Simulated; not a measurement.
# Cl on Al(111): change of the work function

How does Cl on the fcc site change the work function of Al(111) as the layer fills?

Main program and level: unnamed code; plane-wave DFT, PBE, built-in PAW.

Most raw output is cut from this account.

### Step 1. The structure

The cell holds 4 atoms: 4 Al. Its edges and angles: a = 2.864 Å, b = 2.864 Å, c = 25.015 Å, α = 90.0°, β = 90.0°, γ = 60.0°. Vacuum lies along c.

### Step 2. The clean slab

The bare slab comes first, as the zero from which every change is counted. The two lowest layers are held at bulk places and the upper ones relax. The dipole correction removes the false field that a one-sided slab makes across the periodic vacuum, so each face gets a flat vacuum level of its own.

Contents of input.yaml:

```yaml
crystal:
  lattice:
    - [2.8637824638, 0.0, 0.0]
    - [1.4318912319, 2.4801083646, 0.0]
    - [0.0, 0.0, 25.0148057707]
  atoms:
    - { symbol: Al, position: [0.0, 0.0, 0.3597869231] }
    - { symbol: Al, position: [0.3333333333, 0.3333333333, 0.4532623077] }
    - { symbol: Al, position: [0.6666666667, 0.6666666667, 0.5467376923] }
    - { symbol: Al, position: [0.0, 0.0, 0.6402130769] }
kpoints:
  mp_grid: { grid: [12, 12, 1] }
hamiltonian:
  xc: pbe
scf:
  occupations: { method: fermi_dirac, width: 0.1 }
  convergence: { dr2_threshold: 1.0e-08 }
efield:
  axis: 3
  dipole_correction: true
  ramp_position: 0.97
  ramp_width: 0.06
relax:
  f_tol: 0.02
  max_steps: 60
  constraints: [{ sites: [0, 1] }]
output:
  write_potential: true
  write_density: true
  volumetric_format: npy
```

Run with:

```bash
$ dft run input.yaml --threads 2 --pin off --max-ram 3072MiB --backend cpu --events-out ev --progress --plain --runs-dir out
```

The job ended after 8.9 s (2 threads of Arm Neoverse N1, shared host; peak memory 0.35 GiB).

The steps of the relaxation:

| step | energy less that of the first step (eV) | largest force component (eV/Å) |
| --- | --- | --- |
| 1 | 0.0000 | 0.1320 |
| 2 | -0.0031 | 0.0570 |
| 3 | -0.0034 | 0.0024 |

The run keeps the 6 symmetry operations that it works with, so distortions that break them were not tested.

The atoms that moved most (Å):

| atom | dx | dy | dz | length |
| --- | --- | --- | --- | --- |
| Al4 | 0.000 | 0.000 | -0.057 | 0.057 |
| Al3 | 0.000 | 0.000 | -0.053 | 0.053 |

Final coordinates:

```cif
data_structure
_symmetry_space_group_name_H-M 'P 1'
_symmetry_Int_Tables_number 1
_cell_length_a 2.8638
_cell_length_b 2.8638
_cell_length_c 25.0148
_cell_angle_alpha 90.000
_cell_angle_beta 90.000
_cell_angle_gamma 60.000
_cell_volume 177.67
loop_
_atom_site_label
_atom_site_type_symbol
_atom_site_fract_x
_atom_site_fract_y
_atom_site_fract_z
_atom_site_occupancy
Al1 Al 0.00000 0.00000 0.35979 1
Al2 Al 0.33333 0.33333 0.45326 1
Al3 Al 0.66667 0.66667 0.54464 1
Al4 Al 0.00000 0.00000 0.63792 1
```

Numbers from this step:

```
energy at zero smearing   : -2149.2508 eV
work function, upper face : 4.021 eV
dipole along the normal   : -7.20e-5 e·Å
```

Running mean over 2.338 Å of the planar mean; the ramp of the sawtooth is left out. Table of electron's electrostatic potential energy less the Fermi level by z:

z (Å), electron's electrostatic potential energy less the Fermi level (eV) and a bar from the least value:
```
      3.5       4.02 ##############################
      4.0       4.02 ##############################
      4.5       4.02 ##############################
      5.0       4.01 ##############################
      5.5       3.99 ##############################
      6.0       3.92 ##############################
      6.5       3.69 #############################
      7.0       2.91 ##########################
      7.5       1.00 ####################
      8.0      -1.37 ############
      8.5      -3.48 #####
      9.0      -4.40 #
      9.5      -4.56 #
     10.0      -4.58 #
     10.5      -4.60 #
     11.0      -4.61 #
     11.5      -4.65 #
     12.0      -4.78 
     12.5      -4.81 
     13.0      -4.77 
     13.5      -4.65 #
     14.0      -4.62 #
     14.5      -4.62 #
     15.0      -4.59 #
     15.5      -4.56 #
     16.0      -4.37 #
     16.5      -3.33 #####
     17.0      -1.17 ############
     17.5       1.19 ####################
     18.0       3.02 ###########################
     18.5       3.72 #############################
     19.0       3.93 ##############################
     19.5       3.99 ##############################
     20.0       4.01 ##############################
     20.5       4.02 ##############################
     21.0       4.02 ##############################
     21.5       4.02 ##############################
```

The relaxation took 3 steps and lowered the energy by 0.0034 eV; the largest force on the free atoms ends at 0.0024 eV/Å.

The work function of the upper face is 4.02 eV.

### Step 3. Adsorbate added, k-mesh 6×6×1, coverage 0.25 ML

System of this step: Cl/Al(111). The cell holds 17 atoms: 16 Al and 1 Cl. Its edges and angles: a = 5.728 Å, b = 5.728 Å, c = 26.552 Å, α = 90.0°, β = 90.0°, γ = 60.0°. Vacuum lies along c.

The clean slab as it ended is repeated in the plane and the adsorbate is set on one face; the cell's size fixes the coverage, and the k-mesh shrinks with it to keep the sampling density about even. Adsorbate and upper layers relax, since the dipole depends on the height.

Contents of input.yaml:

```yaml
crystal:
  lattice:
    - [5.7275649276, 0.0, 0.0]
    - [2.8637824638, 4.9602167292, 0.0]
    - [0.0, 0.0, 26.551877181]
  atoms:
    - { symbol: Al, position: [0.0, 0.0, 0.3389590852] }
    - { symbol: Al, position: [0.1666666667, 0.1666666667, 0.4270232388] }
    - { symbol: Al, position: [0.3333333333, 0.3333333333, 0.513107213] }
    - { symbol: Al, position: [0.0, 0.0, 0.6009937496] }
    - { symbol: Al, position: [0.0, 0.5, 0.3389590852] }
    - { symbol: Al, position: [0.1666666667, 0.6666666667, 0.4270232388] }
    - { symbol: Al, position: [0.3333333333, 0.8333333333, 0.513107213] }
    - { symbol: Al, position: [0.0, 0.5, 0.6009937496] }
    - { symbol: Al, position: [0.5, 0.0, 0.3389590852] }
    - { symbol: Al, position: [0.6666666667, 0.1666666667, 0.4270232388] }
    - { symbol: Al, position: [0.8333333333, 0.3333333333, 0.513107213] }
    - { symbol: Al, position: [0.5, 0.0, 0.6009937496] }
    - { symbol: Al, position: [0.5, 0.5, 0.3389590852] }
    - { symbol: Al, position: [0.6666666667, 0.6666666667, 0.4270232388] }
    - { symbol: Al, position: [0.8333333333, 0.8333333333, 0.513107213] }
    - { symbol: Al, position: [0.5, 0.5, 0.6009937496] }
    - { symbol: Cl, position: [0.1666666667, 0.1666666667, 0.6610409148] }
kpoints:
  mp_grid: { grid: [6, 6, 1] }
hamiltonian:
  xc: pbe
scf:
  occupations: { method: fermi_dirac, width: 0.1 }
  convergence: { dr2_threshold: 1.0e-08 }
efield:
  axis: 3
  dipole_correction: true
  ramp_position: 0.97
  ramp_width: 0.06
relax:
  f_tol: 0.02
  max_steps: 60
  constraints: [{ sites: [0, 1, 4, 5, 8, 9, 12, 13] }]
output:
  dos: { projected: true, e_range: [-8, 4] }
  write_potential: true
  write_density: true
  volumetric_format: npy
  elf: true
```

Run time: 2.1 min. Hardware: 2 threads; peak memory 0.88 GiB; 4.2 min of CPU time.

This run has no spin polarisation although its electron count is odd.

The steps of the relaxation:

| step | energy less that of the first step (eV) | largest force component (eV/Å) |
| --- | --- | --- |
| 1 | 0.0000 | 3.1433 |
| 2 | -0.4480 | 1.6131 |
| 3 | -0.6520 | 0.5628 |
| 4 | -0.6839 | 0.1837 |
| 5 | -0.6885 | 0.0426 |
| 6 | -0.6884 | 0.0250 |
| 7 | -0.6889 | 0.0055 |

Relaxation step 6 was tried and not accepted.

The run keeps the 6 symmetry operations that it works with, so distortions that break them were not tested.

The atoms that moved most (Å):

| atom | dx | dy | dz | length |
| --- | --- | --- | --- | --- |
| Cl17 | 0.000 | 0.000 | 0.443 | 0.443 |
| Al16 | 0.000 | 0.000 | -0.067 | 0.067 |
| Al15 | 0.000 | 0.000 | -0.046 | 0.046 |
| Al4 | -0.036 | -0.021 | 0.018 | 0.046 |
| Al12 | 0.036 | -0.021 | 0.018 | 0.046 |
| Al8 | 0.000 | 0.042 | 0.018 | 0.046 |
| Al3 | -0.016 | -0.009 | 0.019 | 0.026 |
| Al7 | 0.000 | 0.018 | 0.019 | 0.026 |

The relaxed structure:

```
Al Cl
1.0
     5.72756    0.00000    0.00000
     2.86378    4.96022    0.00000
     0.00000    0.00000   26.55188
Al Cl
16 1
Cartesian
  0.0000 0.0000 9.0000
  1.4319 0.8267 11.3383
  2.8479 1.6442 13.6425
  -0.0364 -0.0210 15.9753
  1.4319 2.4801 9.0000
  2.8638 3.3068 11.3383
  4.2957 4.1519 13.6425
  1.4319 2.5222 15.9753
  2.8638 0.0000 9.0000
  4.2957 0.8267 11.3383
  5.7435 1.6442 13.6425
  2.9002 -0.0210 15.9753
  4.2957 2.4801 9.0000
  5.7276 3.3068 11.3383
  7.1595 4.1335 13.5781
  4.2957 2.4801 15.8901
  1.4319 0.8267 17.9948
```

Numbers from this step:

```
energy at zero smearing        : -9678.2954 eV
work function, upper face      : 4.561 eV
work function, lower face      : 3.982 eV
dipole along the normal        : -0.09088 e·Å
step between the vacuum levels : 0.5788 eV
```

Running mean over 2.338 Å of the planar mean; the ramp of the sawtooth is left out. Electron's electrostatic potential energy less the Fermi level against z:

z (Å), electron's electrostatic potential energy less the Fermi level (eV) and a bar from the least value:
```
        4       3.98 ############################
        5       3.97 ############################
        6       3.89 ############################
        7       2.89 #########################
        8      -1.37 ###########
        9      -4.40 #
       10      -4.57 #
       11      -4.60 #
       12      -4.77 
       13      -4.76 
       14      -4.64 
       15      -4.66 
       16      -4.60 #
       17      -2.61 #######
       18       1.10 ###################
       19       2.98 #########################
       20       4.43 ##############################
       21       4.56 ##############################
       22       4.56 ##############################
       23       4.56 ##############################
```

The density of states has structure finer than the step of the table below, so its rows give means over 0.25 eV, whole bins alone (the curve runs from -8 to 1.98 eV). Peaks (eV: height): -4.690: 11.5, -2.890: 13.7, -2.500: 11.7, -0.420: 11.7, 0.240: 12.8, 0.810: 12.4, 1.110: 16.6.

Density of states against energy, zero at the Fermi level; means over each step:

energy (eV), density of states (states/eV a cell) and a bar from the least value:
```
    -7.75        5.2 ##########
    -7.50        4.2 ######
    -7.25        3.3 #
    -7.00        3.0 
    -6.75        4.1 #####
    -6.50        5.0 #########
    -6.25        6.4 ###############
    -6.00        3.9 ####
    -5.75        4.4 ######
    -5.50        6.7 #################
    -5.25        7.0 ##################
    -5.00        6.4 ################
    -4.75        7.6 #####################
    -4.50        8.4 #########################
    -4.25        4.8 ########
    -4.00        5.5 ###########
    -3.75        7.8 ######################
    -3.50        4.2 #####
    -3.25        7.8 ######################
    -3.00        7.3 ###################
    -2.75        4.5 #######
    -2.50        7.6 #####################
    -2.25        7.2 ###################
    -2.00        6.4 ###############
    -1.75        5.5 ###########
    -1.50        5.2 ##########
    -1.25        7.2 ###################
    -1.00        7.4 ####################
    -0.75        4.3 ######
    -0.50        8.3 ########################
    -0.25        6.9 ##################
     0.00        7.2 ###################
     0.25        8.2 ########################
     0.50        6.0 ##############
     0.75        7.7 #####################
     1.00        9.6 ##############################
     1.25        7.2 ###################
     1.50        6.5 ################
     1.75        7.8 ######################
```

Projected DOS per atom over height of the atomic layer and energy from the Fermi level. Layers: Al4 Al4 Al4 Al4 Cl from below.

Ten even steps from '_' (0.13 states/eV) to '@' (2.60 states/eV), each cell a mean:
```
........__
........__
........__
..____..__
..____..__
........__
......____
..________
..________
........__
__....____
..______::
..______::
________++
____..__@@
______..##
________==
________..
________..
__________
__________
__________
```
Columns: height of the atomic layer (Å) from 9 to 18.0 (not evenly spaced); rows upwards: energy from the Fermi level (eV) from -7.96 to 1.95.

Electrostatic potential energy in the ca plane at fractional y = 0.167, with atoms of Al and Cl within 0.2 Å of it. With pseudopotentials it is smooth inside the atoms' cores, unlike the true potential.

Ten even steps from '0' (-18 eV) to '9' (5 eV), each cell a mean:
```
23688767787421467632357888999999999999999999
23688767787422467632357899999999999999999999
46776322577644678754578999999999999999999999
77873011157777788877788999999999999999999999
88861154047888888888889999999999999999999999
78862142047877888887889999999999999999999999
66775101367766788766678999999999999999999999
34677655677533577643468999999999999999999999
13688777887411367632357899999999999999999999
34677655677532477643467766899999999999999999
66775101367765688876677300279999999999999999
78862142047877889887775000048999999999999999
88861154047888889888874000038999999999999999
77873011157777788877776100069999999999999999
45776422577644678755567633689999999999999999
```
Columns run along c (16.0 Å, from fractional 0.34 to 0.94 of the cell; values clipped at the 3rd and 97th percentile), rows up along a (5.7 Å). Atoms in or near the plane, at fractional coordinates: Al at (0.43, 0.17), Al at (0.43, 0.67), Cl at (0.68, 0.17).

ELF in the ca plane at fractional y = 0.167, with atoms of Al and Cl within 0.2 Å of it. It is the smooth field of the valence electrons, not physical close to the nuclei.

Values, 8 rows by 16 columns, each cell a mean:
```
0.53 0.50 0.58 0.49 0.50 0.59 0.63 0.49 0.32 0.48 0.22 0.02 0.00 0.00 0.00 0.00
0.58 0.55 0.36 0.56 0.58 0.47 0.52 0.71 0.22 0.04 0.02 0.00 0.00 0.00 0.00 0.00
0.53 0.48 0.11 0.54 0.55 0.32 0.39 0.71 0.33 0.01 0.00 0.00 0.00 0.00 0.00 0.00
0.58 0.55 0.33 0.56 0.58 0.46 0.51 0.71 0.23 0.03 0.02 0.00 0.00 0.00 0.00 0.00
0.53 0.50 0.58 0.50 0.50 0.59 0.63 0.51 0.30 0.44 0.20 0.02 0.00 0.00 0.00 0.00
0.59 0.54 0.37 0.56 0.60 0.47 0.54 0.39 0.72 0.84 0.51 0.06 0.00 0.00 0.00 0.00
0.54 0.47 0.11 0.54 0.59 0.32 0.38 0.32 0.71 0.69 0.64 0.09 0.00 0.00 0.00 0.00
0.58 0.54 0.34 0.56 0.61 0.46 0.53 0.38 0.73 0.84 0.53 0.07 0.00 0.00 0.00 0.00
```
Columns run along c (16.0 Å, from fractional 0.34 to 0.94 of the cell), rows up along a (5.7 Å). Atoms in or near the plane, at fractional coordinates: Al at (0.43, 0.17), Al at (0.43, 0.67), Cl at (0.68, 0.17).

Valence density in the ca plane at fractional y = 0.167, with atoms of Al and Cl within 0.2 Å of it. It is the smooth field of the valence electrons, not physical close to the nuclei.

Values in e/Å³, 8 rows by 16 columns, each cell a mean:
```
0.2 0.2 0.2 0.2 0.2 0.2 0.2 0.2 0.1 0.1 0.0 0.0 0.0 0.0 0.0 0.0
0.2 0.2 0.2 0.2 0.2 0.2 0.2 0.2 0.1 0.0 0.0 0.0 0.0 0.0 0.0 0.0
0.2 0.2 0.1 0.2 0.2 0.1 0.2 0.2 0.0 0.0 0.0 0.0 0.0 0.0 0.0 0.0
0.2 0.2 0.2 0.2 0.2 0.2 0.2 0.2 0.1 0.0 0.0 0.0 0.0 0.0 0.0 0.0
0.2 0.2 0.2 0.2 0.2 0.2 0.2 0.2 0.1 0.1 0.0 0.0 0.0 0.0 0.0 0.0
0.2 0.2 0.2 0.2 0.2 0.2 0.2 0.2 0.7 0.9 0.1 0.0 0.0 0.0 0.0 0.0
0.2 0.2 0.1 0.2 0.2 0.1 0.1 0.2 1.2 1.1 0.2 0.0 0.0 0.0 0.0 0.0
0.2 0.2 0.2 0.2 0.2 0.2 0.2 0.2 0.8 1.0 0.1 0.0 0.0 0.0 0.0 0.0
```
Columns run along c (16.0 Å, from fractional 0.34 to 0.94 of the cell), rows up along a (5.7 Å). Atoms in or near the plane, at fractional coordinates: Al at (0.43, 0.17), Al at (0.43, 0.67), Cl at (0.68, 0.17).

The relaxation took 7 steps and lowered the energy by 0.69 eV; the largest force on the free atoms ends at 0.0055 eV/Å.

By hand: a sheet of dipoles makes a step −p/(ε₀A) in the electron's potential. With e/ε₀ = 180.95 V·Å, p = -0.09088 e·Å and A = 28.41 Å², that is −180.95 × (-0.09088) / 28.41 = +0.579 eV, and the two vacuum levels of the run differ by +0.579 eV.

The covered face has 4.56 eV, +0.54 eV against the clean one; the bare back face has moved by -0.04 eV, a measure of how thin the slab is.

### Step 4. The covered slab, k-mesh 12×12×1, coverage 1 ML

System of this step: Cl/Al(111). The cell holds 5 atoms: 4 Al and 1 Cl. Its edges and angles: a = 2.864 Å, b = 2.864 Å, c = 26.552 Å, α = 90.0°, β = 90.0°, γ = 60.0°. Vacuum lies along c.

Another coverage, to see how the dipoles act on each other as their distance changes.

input.yaml, the sections that differ from step 3:

```yaml
crystal:
  lattice:
    - [2.8637824638, 0.0, 0.0]
    - [1.4318912319, 2.4801083646, 0.0]
    - [0.0, 0.0, 26.551877181]
  atoms:
    - { symbol: Al, position: [0.0, 0.0, 0.3389590852] }
    - { symbol: Al, position: [0.3333333333, 0.3333333333, 0.4270232388] }
    - { symbol: Al, position: [0.6666666667, 0.6666666667, 0.513107213] }
    - { symbol: Al, position: [0.0, 0.0, 0.6009937496] }
    - { symbol: Cl, position: [0.3333333333, 0.3333333333, 0.6610409148] }
kpoints:
  mp_grid: { grid: [12, 12, 1] }
relax:
  f_tol: 0.02
  max_steps: 60
  constraints: [{ sites: [0, 1] }]
output:
  write_potential: true
  write_density: true
  volumetric_format: npy
# hamiltonian, scf, efield: as in step 3
```

Run time: 17 s. Hardware: 2 threads; peak memory 0.38 GiB.

Step by step:

| step | energy less that of the first step (eV) | largest force component (eV/Å) |
| --- | --- | --- |
| 1 | 0.0000 | 2.2546 |
| 2 | -0.1506 | 0.7866 |
| 3 | -0.1795 | 0.0579 |
| 4 | -0.1800 | 0.0053 |

Forces are held to the 6 operations that the run works with; a distortion that breaks them can't arise in this run.

The atoms that moved most (Å):

| atom | dx | dy | dz | length |
| --- | --- | --- | --- | --- |
| Cl5 | 0.000 | 0.000 | 0.174 | 0.174 |
| Al3 | 0.000 | 0.000 | 0.079 | 0.079 |
| Al4 | 0.000 | 0.000 | 0.005 | 0.005 |

The relaxed structure:

```xyz
5
Lattice="2.8638 0.0000 0.0000 1.4319 2.4801 0.0000 0.0000 0.0000 26.5519" Properties=species:S:1:pos:R:3
Al    0.0000    0.0000    9.0000
Al    1.4319    0.8267   11.3383
Al    2.8638    1.6534   13.7028
Al    0.0000    0.0000   15.9628
Cl    1.4319    0.8267   17.7263
```

This step gave:

| Quantity | Value |
| --- | --- |
| energy at zero smearing | -3229.5968 eV |
| work function, upper face | 4.284 eV |
| work function, lower face | 4.209 eV |
| dipole along the normal | -0.002974 e·Å |
| step between the vacuum levels | 0.07576 eV |

[end of part 1 of 2]

[Logs are printed without paths, hosts, clocks, repeated set-up lines and the standing remarks that a program may print on its own settings, such as how far it seeks lower states.]

[Hosts, paths, dates, database ids (printed as entryN), source tags and the programs' standing remarks are cut or masked in the printed files.]

[Maps of the electrostatic potential energy from the program leave out the sawtooth potential of an applied field or a dipole correction, so their vacuum need not be flat; planar profiles and work functions include it.]

[The density of states shown here was stored with 400 of the rows of the run's finer table, so its peaks can read low, often by over a quarter, or be missed, and its means over a window can be off by a tenth or more.]
